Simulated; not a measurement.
Records of electronic-structure calculations.

```
! title: KAl3: relaxing a made-up structure
! method: DFT, r2SCAN, plane-wave PAW, files of the set soft_1, scalar-relativistic, no spin, cell and ions relaxed at zero pressure; PAW set soft_1
! program: unnamed code
! settings: cutoff 500 eV, 9×9×3 k-mesh, Fermi-Dirac occupations, smearing width 0.05 eV, PAW set soft 1
! cost: 1 run, 34 s in all on 4 threads of Arm Neoverse N1, shared host (the runs of this entry)
! space group, relaxed: P-6m2
! conventional cell: a = 3.117, b = 3.117, c = 10.206 Å; α = 90.0°, β = 90.0°, γ = 120.0°
! volume per atom: 21.46 Å³ (guess 27.06)
CELL_PARAMETERS angstrom
3.11656 0.00000 0.00000
-1.55828 2.69902 0.00000
0.00000 0.00000 10.20554
ATOMIC_POSITIONS crystal
K 0.00000 0.00000 0.00000
Al 0.66667 0.33333 0.70792
Al 0.66667 0.33333 0.29208
Al 0.00000 0.00000 0.50000
```

[Logs are printed without paths, hosts, clocks, repeated set-up lines and the standing remarks that a program may print on its own settings, such as how far it seeks lower states.]

[Hosts, paths, dates, database ids (printed as entryN), source tags and the programs' standing remarks are cut or masked in the printed files.]
